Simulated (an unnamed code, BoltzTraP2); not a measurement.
## LaSb (invented, started as zincblende): deformation potentials from strained cells

Aim: how do the band edges of LaSb (invented, started as zincblende) move and split under small strains? The cell was relaxed beforehand at this level; its volume lies 26.2 % under that of the starting entry.

Main program and level: unnamed code; DFT PBE, scalar-relativistic, plane waves, PAW.

## (1) The starting structure

The structure is cubic, space group F-43m (No. 216). The conventional cell has a = 7.285 Å, b = 7.285 Å, c = 7.285 Å, α = 90.00°, β = 90.00°, γ = 90.00°. La has 4 Sb at 3.15 Å nearest. Nearest to Sb lie 4 La at 3.15 Å. Farther neighbours are not listed.

## (2) Tight relaxation

The runs that follow take small differences, which need a base closer to rest than an ordinary relaxation gives.

Contents of input.yaml:

```yaml
crystal:
  lattice:
    - [0.0, 3.6425743151, 3.6425743151]
    - [3.6425743151, 0.0, 3.6425743151]
    - [3.6425743151, 3.6425743151, 0.0]
  atoms:
    - { symbol: La, position: [0.0, 0.0, 0.0] }
    - { symbol: Sb, position: [0.75, 0.75, 0.75] }
kpoints:
  mp_grid: { grid: [6, 6, 6] }
hamiltonian:
  xc: pbe
scf:
  occupations: { method: fixed }
output:
  forces: true
  stress: true
  eigenvalues: true
relax:
  adjacent_minimum: "off"
  f_tol: 0.001
  max_steps: 60
  cell: { stress_tol: 0.01 }
```

On the command line:

```bash
$ dft run input.yaml --threads 2 --pin off --max-ram 5120MiB --backend cpu --events-out ev --progress --plain --runs-dir out
```

Numbers of over 12 decimals in the logs are rounded to 6 here.

Output:

```text
Engine: dft, aarch64-unknown-linux-gnu
Pseudopotentials: kind: paw
Pseudopotential: La, paw, valence charge 11, recommended cutoff 420 eV (normal), La.paw
Pseudopotential: Sb, paw, valence charge 15, recommended cutoff 420 eV (normal), Sb.paw
Functional definition: PBE
  parameter kappa = 0.804
  parameter beta = 0.066725
  exchange = pbe_x(kappa = kappa, mu = beta*pi^2/3)
[...]
--- Relaxed structure (3 steps of the walk, 3 accepted, 1 SCFs on fresh bases) ---
  F+E_penalty+E_count = -12736.05182963 eV   max|allowed force component| = 3.412e-17 eV/Å   (the final SCF, on the basis selected at the relaxed cell)
  cell:  # Å, volume = 96.5472 Å³
    - [0, 3.641133, 3.641133]
    - [3.641133, 0, 3.641133]
    - [3.641133, 3.641133, 0]
  atoms:
    - { symbol: La, position: [0, 0, 0] }
    - { symbol: Sb, position: [0.75, 0.75, 0.75] }
[key lines of the parts left out:]
SCF converged after 7 iterations
Free energy (F): -12736.051830 eV
Fermi energy:    5.387445 eV
P = ⅓ Tr σ = 0.0001 GPa (0.001 kbar)
```

It took 6.3 s on 2 threads of Arm Neoverse V2, shared host; peak memory 0.34 GiB.

Little changed from the start: no atom moved by 0.005 Å and no cell edge by 0.1 %.

Numbers from this step:

| Property | Result |
| --- | --- |
| free energy | -12736.0518 eV |
| pressure | 7.99e-5 GPa |
| energy per atom | -6368.0259 eV |
| volume per atom | 48.27 Å³ |
| VBM k | 0.1667, -0.5, -0.3333 |
| CBM k | 0.1667, -0.5, -0.3333 |
| gap on the ground-state mesh | 1.335 eV |
| direct gap on the ground-state mesh | 1.335 eV |

## (3) Curvature at the band edges

Central differences along 13 directions give the curvature at each extremum. Two step lengths are used, which the caption names.

Contents of input.yaml:

```yaml
crystal:
  lattice:
    - [0.0, 3.6411331517, 3.6411331517]
    - [3.6411331517, 0.0, 3.6411331517]
    - [3.6411331517, 3.6411331517, 0.0]
  atoms:
    - { symbol: La, position: [0.0, 0.0, 0.0] }
    - { symbol: Sb, position: [0.75, 0.75, 0.75] }
kpoints:
  mp_grid: { grid: [6, 6, 6] }
hamiltonian:
  xc: pbe
scf:
  occupations: { method: gaussian, width: 0.01 }
  n_extra_bands: 8
output:
  eigenvalues: true
  eigenstates:
    kpoints:
      - [0.25, -0.5, -0.25]
      - [0.25, -0.495363965, -0.245363965]
      - [0.254636035, -0.5, -0.245363965]
      - [0.254636035, -0.495363965, -0.25]
      - [0.253278172, -0.496721828, -0.243443657]
      - [0.246721828, -0.496721828, -0.25]
      - [0.253278172, -0.493443657, -0.246721828]
      - [0.246721828, -0.5, -0.246721828]
      [... 204 more points cut here ...]
checkpoint:
  read: start.run
  write: ck
  compress: false
  write_wavefunctions: false
  write_every: 100000
```

Output:

```text
Warning: checkpoint.read: basis.xc_grid differs: saved 2, current 1 (points along each axis for each point of the dense box; where the key is left out runs that use forces, runs that use the stress, dielectric runs by a finite field, finite-displacement phonons, runs of phonons.displacement_patterns under a GGA or a meta-GGA, phonons by method: dfpt, dielectric runs by the response, runs on support functions, runs on [...]
[...]
--- Band table (eV; the first three rows and the last of 16) ---
  k-point 0: bands = [... 9 lower, -2.4019, 4.4801, 4.4801, 4.4801, 6.9774, 7.5097, 7.5097, 7.5097, ... 4 higher]
  k-point 1: bands = [... 9 lower, -2.2925, 4.2781, 4.5664, 4.5664, 7.2065, 7.4794, 7.4794, 7.4991, ... 4 higher]
  k-point 2: bands = [... 9 lower, -2.0770, 4.1421, 4.7215, 4.7215, 7.3457, 7.4316, 7.4316, 7.4746, ... 4 higher]
  k-point 15: bands = [... 9 lower, -1.8230, 4.0500, 4.8525, 5.3875, 6.7229, 7.4143, 7.4500, 7.5007, ... 4 higher]
[key lines of the parts left out:]
SCF converged after 3 iterations
Free energy (F): -12736.051836 eV
Fermi energy:    6.055177 eV
```

Run time: 14 s. Hardware: 2 threads; peak memory 0.47 GiB.

This step gave:

| Quantity | Value |
| --- | --- |
| gap | 1.314 eV |
| least direct gap at the extrema | 1.314 eV |

Principal masses from central differences at 0.008 and 0.03 1/Å; none where several bands meet, where no mass tensor could be fitted or where the gap at the point is too small for a parabola; further search points (duplicates, points on the flank of a listed extremum, points without a mass tensor) are left out. Band extrema:

| band | point | k1 | k2 | k3 | valleys in the zone | degeneracy | E - E_VBM (eV) | direct gap there (eV) | m1 (m_e) | m2 (m_e) | m3 (m_e) | DOS mass of one valley (m_e) | conductivity mass (m_e) | non-parabolicity (1/eV) |
| --- | --- | --- | --- | --- | --- | --- | --- | --- | --- | --- | --- | --- | --- | --- |
| conduction | W | 0.25 | -0.5 | -0.25 | 6 | 1 | 1.314 | 1.314 | 0.823 | 0.823 | 4.57 | 1.46 | 1.13 | - |
| conduction | Γ-X 0.82 | 0 | 0.4083 | 0.4083 | 6 | 1 | 1.361 | 1.488 | 1.24 | 1.24 | 1.51 | 1.33 | 1.32 | - |
| valence | W | 0.25 | -0.5 | -0.25 | 6 | 1 | 0 | 1.314 | 0.661 | 0.661 | 13.9 | 1.82 | 0.969 | - |

The refined gap is 1.314 eV, 21 meV under the value on the ground-state mesh, which misses an extremum. Spin–orbit coupling is left out, and with these heavy atoms it can move the edges and change the masses.

## (4) Strained cell: uniform, +0.5 %

Uniform scaling of the cell gives the volume potentials and the stiffness against it.

The cell differs from the one that the last finished run ended in (a 5.149 → 5.175 Å, b 5.149 → 5.175 Å, c 5.149 → 5.175 Å).

Contents of input.yaml:

```yaml
crystal:
  lattice:
    - [0.0, 3.6593388174, 3.6593388174]
    - [3.6593388174, 0.0, 3.6593388174]
    - [3.6593388174, 3.6593388174, 0.0]
  atoms:
    - { symbol: La, position: [0.0, 0.0, 0.0] }
    - { symbol: Sb, position: [0.75, 0.75, 0.75] }
kpoints:
  mp_grid: { grid: [6, 6, 6] }
hamiltonian:
  xc: pbe
scf:
  occupations: { method: gaussian, width: 0.01 }
  n_extra_bands: 6
output:
  forces: true
  stress: true
  eigenvalues: true
  eigenstates:
    kpoints:
      - [-0.25, 0.5, 0.25]
      - [0.5, -0.25, 0.25]
      - [-0.25, 0.25, 0.5]
      - [-0.132956432, -0.468644044, 0.335687612]
      - [-0.468644044, -0.132956432, 0.335687612]
      - [-0.132956432, 0.335687612, -0.468644044]
      - [-0.468644044, 0.335687612, -0.132956432]
      - [0.335687612, -0.132956432, -0.468644044]
      - [0.335687612, -0.468644044, -0.132956432]
      - [0.0, 0.408287109, 0.408287109]
      - [0.408287109, 0.0, 0.408287109]
      - [0.408287109, 0.408287109, 0.0]
      - [-0.25, 0.5, 0.25]
      - [0.5, -0.25, 0.25]
      - [-0.25, 0.25, 0.5]
  write_potential: true
  volumetric_format: npy
```

Output:

```text
[...]
Crystal: 2 atoms, lattice volume = 98.003 Å³
Basis set: ecut = 420 eV, 1917 PW (Γ), exchange–correlation on 72×72×72 points (8 copies of the dense FFT grid, shifted against one another)
Bands: 19, of which v1, the nominal top of the filled ones, is band 13 counted from 1 (12 counted from 0)
Symmetry: 24 space group operations
[...]
k-points: 16 of 216 (time reversal used)
[...]
k-point 0: bands = [... 9 lower, -2.5077, 4.3677, 4.3677, 4.3677, 6.8236, 7.3333, 7.3333, 7.3333, ... 2 higher]
  k-point 1: bands = [... 9 lower, -2.4026, 4.1663, 4.4519, 4.4519, 7.0445, 7.3086, 7.3086, 7.3230, ... 2 higher]
  k-point 2: bands = [... 9 lower, -2.1951, 4.0263, 4.6035, 4.6035, 7.1783, 7.2635, 7.2635, 7.2992, ... 2 higher]
  k-point 15: bands = [... 9 lower, -1.9508, 3.9400, 4.7248, 5.2474, 6.5967, 7.2457, 7.2754, 7.3239, ... 2 higher]
[key lines of the parts left out:]
SCF converged after 6 iterations
Free energy (F): -12736.049666 eV
Fermi energy:    5.922042 eV
P = ⅓ Tr σ = -0.4705 GPa (-4.705 kbar)
```

Wall time 2.9 s (2 threads); peak memory 0.33 GiB.

From the run's Fermi level; bands 1 to 13 are filled. Levels at the listed points:

| k1 | k2 | k3 | band 11 (eV) | band 12 (eV) | band 13 (eV) | band 14 (eV) | band 15 (eV) | band 16 (eV) |
| --- | --- | --- | --- | --- | --- | --- | --- | --- |
| -0.25 | 0.5 | 0.25 | -1.643 | -1.595 | -0.6698 | 0.659 | 1.327 | 1.352 |
| 0.5 | -0.25 | 0.25 | -1.643 | -1.595 | -0.6698 | 0.659 | 1.327 | 1.352 |
| -0.25 | 0.25 | 0.5 | -1.643 | -1.595 | -0.6698 | 0.659 | 1.327 | 1.352 |
| -0.133 | -0.4686 | 0.3357 | -1.983 | -1.187 | -0.6926 | 0.6775 | 1.326 | 1.353 |
| -0.4686 | -0.133 | 0.3357 | -1.983 | -1.187 | -0.6926 | 0.6775 | 1.326 | 1.353 |
| -0.133 | 0.3357 | -0.4686 | -1.983 | -1.187 | -0.6926 | 0.6775 | 1.326 | 1.353 |
| -0.4686 | 0.3357 | -0.133 | -1.983 | -1.187 | -0.6926 | 0.6775 | 1.326 | 1.353 |
| 0.3357 | -0.133 | -0.4686 | -1.983 | -1.187 | -0.6926 | 0.6775 | 1.326 | 1.353 |
| 0.3357 | -0.4686 | -0.133 | -1.983 | -1.187 | -0.6926 | 0.6775 | 1.326 | 1.353 |
| 0 | 0.4083 | 0.4083 | -2.284 | -0.7918 | -0.7918 | 0.7046 | 1.336 | 1.367 |
| 0.4083 | 0 | 0.4083 | -2.284 | -0.7918 | -0.7918 | 0.7046 | 1.336 | 1.367 |
| 0.4083 | 0.4083 | 0 | -2.284 | -0.7918 | -0.7918 | 0.7046 | 1.336 | 1.367 |
| -0.25 | 0.5 | 0.25 | -1.643 | -1.595 | -0.6698 | 0.659 | 1.327 | 1.352 |
| 0.5 | -0.25 | 0.25 | -1.643 | -1.595 | -0.6698 | 0.659 | 1.327 | 1.352 |
| -0.25 | 0.25 | 0.5 | -1.643 | -1.595 | -0.6698 | 0.659 | 1.327 | 1.352 |

The pressure is -0.47 GPa.

The run ends at a pressure of -0.47 GPa.

## (5) Strained cell: uniform, -0.5 %

The opposite sign, so that central differences cancel the even orders.

The cell differs from the one that the last finished run ended in (a 5.175 → 5.124 Å, b 5.175 → 5.124 Å, c 5.175 → 5.124 Å).

input.yaml: that of step 4 with these lines changed.

```diff
@@ -2,5 +2,5 @@
   lattice:
-    - [0.0, 3.6593388174, 3.6593388174]
-    - [3.6593388174, 0.0, 3.6593388174]
-    - [3.6593388174, 3.6593388174, 0.0]
+    - [0.0, 3.6229274859, 3.6229274859]
+    - [3.6229274859, 0.0, 3.6229274859]
+    - [3.6229274859, 3.6229274859, 0.0]
   atoms:
```

Output:

```text
[...]
Crystal: 2 atoms, lattice volume = 95.106 Å³
Basis set: ecut = 420 eV, 1837 PW (Γ), exchange–correlation on 72×72×72 points (8 copies of the dense FFT grid, shifted against one another)
Bands: 19, of which v1, the nominal top of the filled ones, is band 13 counted from 1 (12 counted from 0)
Symmetry: 24 space group operations
[...]
k-points: 16 of 216 (time reversal used)
[...]
k-point 0: bands = [... 9 lower, -2.2939, 4.5947, 4.5947, 4.5947, 7.1338, 7.6895, 7.6895, 7.6895, ... 2 higher]
  k-point 1: bands = [... 9 lower, -2.1800, 4.3922, 4.6832, 4.6832, 7.3711, 7.6520, 7.6520, 7.6783, ... 2 higher]
  k-point 2: bands = [... 9 lower, -1.9562, 4.2605, 4.8420, 4.8420, 7.5158, 7.6020, 7.6020, 7.6533, ... 2 higher]
  k-point 15: bands = [... 9 lower, -1.6921, 4.1623, 4.9832, 5.5308, 6.8513, 7.5856, 7.6278, 7.6809, ... 2 higher]
[key lines of the parts left out:]
SCF converged after 6 iterations
Free energy (F): -12736.049601 eV
Fermi energy:    6.191070 eV
P = ⅓ Tr σ = 0.5019 GPa (5.019 kbar)
```

Elapsed: 2.8 s, on 2 threads; peak memory 0.33 GiB.

From the run's Fermi level; bands 1 to 13 are filled. Levels at the listed points:

| k1 | k2 | k3 | band 11 (eV) | band 12 (eV) | band 13 (eV) | band 14 (eV) | band 15 (eV) | band 16 (eV) |
| --- | --- | --- | --- | --- | --- | --- | --- | --- |
| -0.25 | 0.5 | 0.25 | -1.685 | -1.613 | -0.6549 | 0.6434 | 1.397 | 1.435 |
| 0.5 | -0.25 | 0.25 | -1.685 | -1.613 | -0.6549 | 0.6434 | 1.397 | 1.435 |
| -0.25 | 0.25 | 0.5 | -1.685 | -1.613 | -0.6549 | 0.6434 | 1.397 | 1.435 |
| -0.133 | -0.4686 | 0.3357 | -2.03 | -1.197 | -0.6795 | 0.6633 | 1.398 | 1.436 |
| -0.4686 | -0.133 | 0.3357 | -2.03 | -1.197 | -0.6795 | 0.6633 | 1.398 | 1.436 |
| -0.133 | 0.3357 | -0.4686 | -2.03 | -1.197 | -0.6795 | 0.6633 | 1.398 | 1.436 |
| -0.4686 | 0.3357 | -0.133 | -2.03 | -1.197 | -0.6795 | 0.6633 | 1.398 | 1.436 |
| 0.3357 | -0.133 | -0.4686 | -2.03 | -1.197 | -0.6795 | 0.6633 | 1.398 | 1.436 |
| 0.3357 | -0.4686 | -0.133 | -2.03 | -1.197 | -0.6795 | 0.6633 | 1.398 | 1.436 |
| 0 | 0.4083 | 0.4083 | -2.343 | -0.7862 | -0.7862 | 0.6924 | 1.414 | 1.453 |
| 0.4083 | 0 | 0.4083 | -2.343 | -0.7862 | -0.7862 | 0.6924 | 1.414 | 1.453 |
| 0.4083 | 0.4083 | 0 | -2.343 | -0.7862 | -0.7862 | 0.6924 | 1.414 | 1.453 |
| -0.25 | 0.5 | 0.25 | -1.685 | -1.613 | -0.6549 | 0.6434 | 1.397 | 1.435 |
| 0.5 | -0.25 | 0.25 | -1.685 | -1.613 | -0.6549 | 0.6434 | 1.397 | 1.435 |
| -0.25 | 0.25 | 0.5 | -1.685 | -1.613 | -0.6549 | 0.6434 | 1.397 | 1.435 |

The pressure is 0.50 GPa.

The run ends at a pressure of 0.50 GPa.

## (6) Strained cell: along z, +0.5 %

A stretch along z lowers the symmetry: it can split degenerate edges and shift valleys on the z axis against those on x and y.

The cell differs from the one that the last finished run ended in (a 5.124 → 5.162 Å, b 5.124 → 5.162 Å, c 5.124 → 5.149 Å).

input.yaml: that of step 5 with these lines changed.

```diff
@@ -2,5 +2,5 @@
   lattice:
-    - [0.0, 3.6229274859, 3.6229274859]
-    - [3.6229274859, 0.0, 3.6229274859]
-    - [3.6229274859, 3.6229274859, 0.0]
+    - [0.0, 3.6411331517, 3.6593388174]
+    - [3.6411331517, 0.0, 3.6593388174]
+    - [3.6411331517, 3.6411331517, 0.0]
   atoms:
```

Output:

```text
[...]
Crystal: 2 atoms, lattice volume = 97.030 Å³
Basis set: ecut = 420 eV, 1917 PW (Γ), exchange–correlation on 72×72×72 points (8 copies of the dense FFT grid, shifted against one another)
Bands: 19, of which v1, the nominal top of the filled ones, is band 13 counted from 1 (12 counted from 0)
Symmetry: 8 space group operations
[...]
k-points: 30 of 216 (time reversal used)
[...]
k-point 0: bands = [... 9 lower, -2.4373, 4.4384, 4.4446, 4.4446, 6.9260, 7.4498, 7.4512, 7.4512, ... 2 higher]
  k-point 1: bands = [... 9 lower, -2.3293, 4.2407, 4.5252, 4.5311, 7.1523, 7.4203, 7.4244, 7.4402, ... 2 higher]
  k-point 2: bands = [... 9 lower, -2.1165, 4.1033, 4.6768, 4.6874, 7.2897, 7.3736, 7.3773, 7.4159, ... 2 higher]
  k-point 29: bands = [... 9 lower, -1.8648, 3.6835, 5.3315, 5.3315, 6.7232, 7.3457, 7.4030, 7.4502, ... 2 higher]
[key lines of the parts left out:]
SCF converged after 6 iterations
Free energy (F): -12736.051584 eV
Fermi energy:    6.010454 eV
P = ⅓ Tr σ = -0.1606 GPa (-1.606 kbar)
```

Wall time 4.3 s (2 threads); peak memory 0.36 GiB; 8.5 s of CPU time.

From the run's Fermi level; bands 1 to 13 are filled. Levels at the listed points:

| k1 | k2 | k3 | band 11 (eV) | band 12 (eV) | band 13 (eV) | band 14 (eV) | band 15 (eV) | band 16 (eV) |
| --- | --- | --- | --- | --- | --- | --- | --- | --- |
| -0.25 | 0.5 | 0.25 | -1.658 | -1.599 | -0.6615 | 0.6523 | 1.349 | 1.38 |
| 0.5 | -0.25 | 0.25 | -1.658 | -1.599 | -0.6615 | 0.6523 | 1.349 | 1.38 |
| -0.25 | 0.25 | 0.5 | -1.654 | -1.604 | -0.6721 | 0.658 | 1.355 | 1.379 |
| -0.133 | -0.4686 | 0.3357 | -1.995 | -1.194 | -0.6864 | 0.6743 | 1.35 | 1.38 |
| -0.4686 | -0.133 | 0.3357 | -1.995 | -1.194 | -0.6864 | 0.6743 | 1.35 | 1.38 |
| -0.133 | 0.3357 | -0.4686 | -1.997 | -1.192 | -0.6952 | 0.6766 | 1.353 | 1.381 |
| -0.4686 | 0.3357 | -0.133 | -2.002 | -1.186 | -0.6836 | 0.6685 | 1.349 | 1.381 |
| 0.3357 | -0.133 | -0.4686 | -1.997 | -1.192 | -0.6952 | 0.6766 | 1.353 | 1.381 |
| 0.3357 | -0.4686 | -0.133 | -2.002 | -1.186 | -0.6836 | 0.6685 | 1.349 | 1.381 |
| 0 | 0.4083 | 0.4083 | -2.301 | -0.799 | -0.7866 | 0.7046 | 1.363 | 1.395 |
| 0.4083 | 0 | 0.4083 | -2.301 | -0.799 | -0.7866 | 0.7046 | 1.363 | 1.395 |
| 0.4083 | 0.4083 | 0 | -2.307 | -0.7842 | -0.7842 | 0.6933 | 1.361 | 1.397 |
| -0.25 | 0.5 | 0.25 | -1.658 | -1.599 | -0.6615 | 0.6523 | 1.349 | 1.38 |
| 0.5 | -0.25 | 0.25 | -1.658 | -1.599 | -0.6615 | 0.6523 | 1.349 | 1.38 |
| -0.25 | 0.25 | 0.5 | -1.654 | -1.604 | -0.6721 | 0.658 | 1.355 | 1.379 |

At this level the gap is 1.33 eV on the k-mesh of the self-consistent run, which can miss the band edges.

## (7) Strained cell: along z, -0.5 %

The opposite sign, so that central differences cancel the even orders.

The cell differs from the one that the last finished run ended in (a 5.162 → 5.136 Å, b 5.162 → 5.136 Å, γ 59.8 → 60.2°).

input.yaml: that of step 6 with these lines changed.

```diff
@@ -2,4 +2,4 @@
   lattice:
-    - [0.0, 3.6411331517, 3.6593388174]
-    - [3.6411331517, 0.0, 3.6593388174]
+    - [0.0, 3.6411331517, 3.6229274859]
+    - [3.6411331517, 0.0, 3.6229274859]
     - [3.6411331517, 3.6411331517, 0.0]
```

Output:

```text
[...]
Crystal: 2 atoms, lattice volume = 96.064 Å³
Basis set: ecut = 420 eV, 1893 PW (Γ), exchange–correlation on 72×72×72 points (8 copies of the dense FFT grid, shifted against one another)
Bands: 19, of which v1, the nominal top of the filled ones, is band 13 counted from 1 (12 counted from 0)
Symmetry: 8 space group operations
[...]
k-points: 30 of 216 (time reversal used)
[...]
k-point 0: bands = [... 9 lower, -2.3661, 4.5161, 4.5161, 4.5222, 7.0293, 7.5689, 7.5689, 7.5704, ... 2 higher]
  k-point 1: bands = [... 9 lower, -2.2552, 4.3159, 4.6023, 4.6082, 7.2611, 7.5345, 7.5390, 7.5586, ... 2 higher]
  k-point 2: bands = [... 9 lower, -2.0370, 4.1813, 4.7562, 4.7669, 7.4021, 7.4863, 7.4902, 7.5339, ... 2 higher]
  k-point 29: bands = [... 9 lower, -1.7810, 3.7616, 5.4135, 5.4135, 6.8262, 7.4638, 7.5191, 7.5702, ... 2 higher]
[key lines of the parts left out:]
SCF converged after 6 iterations
Free energy (F): -12736.051583 eV
Fermi energy:    6.101829 eV
P = ⅓ Tr σ = 0.1634 GPa (1.634 kbar)
```

Run time: 4.3 s. Hardware: 2 threads; peak memory 0.35 GiB; 8.3 s of CPU time.

From the run's Fermi level; bands 1 to 13 are filled. Levels at the listed points:

| k1 | k2 | k3 | band 11 (eV) | band 12 (eV) | band 13 (eV) | band 14 (eV) | band 15 (eV) | band 16 (eV) |
| --- | --- | --- | --- | --- | --- | --- | --- | --- |
| -0.25 | 0.5 | 0.25 | -1.671 | -1.61 | -0.6653 | 0.6492 | 1.375 | 1.405 |
| 0.5 | -0.25 | 0.25 | -1.671 | -1.61 | -0.6653 | 0.6492 | 1.375 | 1.405 |
| -0.25 | 0.25 | 0.5 | -1.675 | -1.605 | -0.6547 | 0.6436 | 1.369 | 1.406 |
| -0.133 | -0.4686 | 0.3357 | -2.018 | -1.192 | -0.6878 | 0.6655 | 1.373 | 1.407 |
| -0.4686 | -0.133 | 0.3357 | -2.018 | -1.192 | -0.6878 | 0.6655 | 1.373 | 1.407 |
| -0.133 | 0.3357 | -0.4686 | -2.016 | -1.195 | -0.679 | 0.6632 | 1.37 | 1.407 |
| -0.4686 | 0.3357 | -0.133 | -2.012 | -1.2 | -0.6905 | 0.6714 | 1.375 | 1.406 |
| 0.3357 | -0.133 | -0.4686 | -2.016 | -1.195 | -0.679 | 0.6632 | 1.37 | 1.407 |
| 0.3357 | -0.4686 | -0.133 | -2.012 | -1.2 | -0.6905 | 0.6714 | 1.375 | 1.406 |
| 0 | 0.4083 | 0.4083 | -2.326 | -0.7933 | -0.7807 | 0.6912 | 1.386 | 1.423 |
| 0.4083 | 0 | 0.4083 | -2.326 | -0.7933 | -0.7807 | 0.6912 | 1.386 | 1.423 |
| 0.4083 | 0.4083 | 0 | -2.321 | -0.7955 | -0.7955 | 0.7027 | 1.388 | 1.421 |
| -0.25 | 0.5 | 0.25 | -1.671 | -1.61 | -0.6653 | 0.6492 | 1.375 | 1.405 |
| 0.5 | -0.25 | 0.25 | -1.671 | -1.61 | -0.6653 | 0.6492 | 1.375 | 1.405 |
| -0.25 | 0.25 | 0.5 | -1.675 | -1.605 | -0.6547 | 0.6436 | 1.369 | 1.406 |

The run ends at a pressure of 0.16 GPa.

(Continued in part 2 of 2.)

[Launcher and loader lines and one remark on files are left out of these logs.]

[Logs are printed without paths, hosts, clocks, repeated set-up lines and the standing remarks that a program may print on its own settings, such as how far it seeks lower states.]

[Hosts, paths, dates, database ids (printed as entryN), source tags and the programs' standing remarks are cut or masked in the printed files.]
